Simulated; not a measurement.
# honeycomb GaP bilayer, AB: gap against displacement field D/eps0, fitted and tested on a withheld row

System: honeycomb GaP bilayer, AB, 2 P and 2 Ga in the cell. Cell as run: a = 3.878, b = 3.878, c = 37.856 Å, angles 90.0, 90.0, 120.0°, 4 atoms. From the study “The honeycomb GaP bilayer (AB) between two gates”.

Method: plane-wave DFT, PBE-D3(BJ), built-in PAW; response to a displacement field between two gates. The program's warnings: xc potential rough in thin density. Spin-orbit coupling is left out.

The smaller of the gaps on the path and on the k-mesh, counted as 0 under 0.03 eV.

Computed values, one withheld:

| displacement field D/eps0 (V/nm) | gap (eV) |
| --- | --- |
| -1.8095 | 1.2731 |
| 0 | 1.3177 |
| 0.90476 | ? |
| 1.8095 | 1.3583 |
| 2.7143 | 1.3766 |
| 3.619 | 1.3932 |

What gap should the row at displacement field D/eps0 = 0.90476 V/nm hold? Fit a suitable law to the other rows.

**Law.** A field shifts band edges to first order where they sit on different layers and to second order through mixing, so the gap is fitted as a parabola in the field. In symbols, E_g = c0 + c1 D + c2 D², with gap in eV.

**Fit.** Least squares on 5 rows gives c0 = 1.318, c1 = 0.023528 and c2 = -7.4489e-4.

| displacement field D/eps0 (V/nm) | computed | fit | computed − fit |
| --- | --- | --- | --- |
| -1.8095 | 1.2731 | 1.27299 | 0.00011 |
| 0 | 1.3177 | 1.31800 | -0.00030 |
| 1.8095 | 1.3583 | 1.35813 | 0.00017 |
| 2.7143 | 1.3766 | 1.37637 | 0.00023 |
| 3.619 | 1.3932 | 1.39339 | -0.00019 |

The linear term is 0.0235 eV per V/nm and the quadratic one -7.5e-4 eV per (V/nm)².

**Prediction.** At displacement field D/eps0 = 0.90476 V/nm the law predicts 1.33868 eV. The computed value is 1.3386 eV, 0.00008 below the prediction (under 0.1 % of it). The row lies between fitted rows, so this is an interpolation. The miss is smaller than the rms residual of the fit, 0.00021.

Wall times in the study that this comes from, which may hold more runs than are used here (PBE-D3(BJ), GaP, 4 atoms, k-mesh 42×42×1, cutoff 420 eV), all on 4 threads of Intel Xeon 6975P-C (Granite Rapids), shared host:

| run | runs | wall time |
| --- | --- | --- |
| SCF, bands and DOS | 3 | 34 to 41 s each |
| SCF and bands | 3 | 37 to 39 s each |

[Hosts, paths, dates, database ids (printed as entryN), source tags and the programs' standing remarks are cut or masked in the printed files.]

[Maps of the electrostatic potential energy from the program leave out the sawtooth potential of an applied field or a dipole correction, so their vacuum need not be flat; planar profiles and work functions include it.]
